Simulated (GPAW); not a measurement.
Computed results, one entry a study.

**Nb2CCl2 MXene monolayer: simulated STM images**

The cell holds 5 atoms: 2 Cl, 2 Nb and 1 C. Its edges and angles: a = 3.323 Å, b = 3.323 Å, c = 23.739 Å, α = 90.0°, β = 90.0°, γ = 120.0°. Vacuum lies along c.

```xyz
5
Lattice="3.3226 0.0000 0.0000 -1.6613 2.8775 0.0000 0.0000 0.0000 23.7391" Properties=species:S:1:pos:R:3
Cl    0.0000    1.9183    9.0000
Nb    1.6613    0.9592   10.7949
C     0.0000    0.0000   11.8696
Nb    0.0000    1.9183   12.9442
Cl    1.6613    0.9592   14.7391
```

```yaml
method: GPAW, PAW setups; slab in vacuum (and 1 further level or step)
program: GPAW 26.7.0
settings_of_one_run: mode pw, cutoff 500 eV, PBE, k mesh (12, 12), fermi-dirac smearing, smearing width 0.05 eV, nbands 160, dipole on, probe 6.8 Å, height 3 Å, vac 9 Å, STM (-1.5, 2) V
cost: 2 runs, 24 min in all on 1 thread of Arm Neoverse V2, shared host (the runs of this entry)
notes: The layer’s cell and atoms come from the relaxation; spin-orbit coupling and temperature are left out.
work_function_upper_and_lower_face: 4.142 and 4.155 eV
dipole_along_the_normal: 6.8e-4 e Å
corrugation_at_minus_1p5_v: 0.177 Å
corrugation_at_2_v: 0.126 Å
```

The corrugation at constant current is largest at -1.5 V, where the tip height varies by 0.18 Å over the cell. Negative sample bias images filled states, positive bias empty ones. The images are of Tersoff-Hamann type: an s-wave tip, no tip-sample forces, heights closer than in a microscope.

[Logs are printed without paths, hosts, clocks, repeated set-up lines and the standing remarks that a program may print on its own settings, such as how far it seeks lower states.]

[Hosts, paths, dates, database ids (printed as entryN), source tags and the programs' standing remarks are cut or masked in the printed files.]
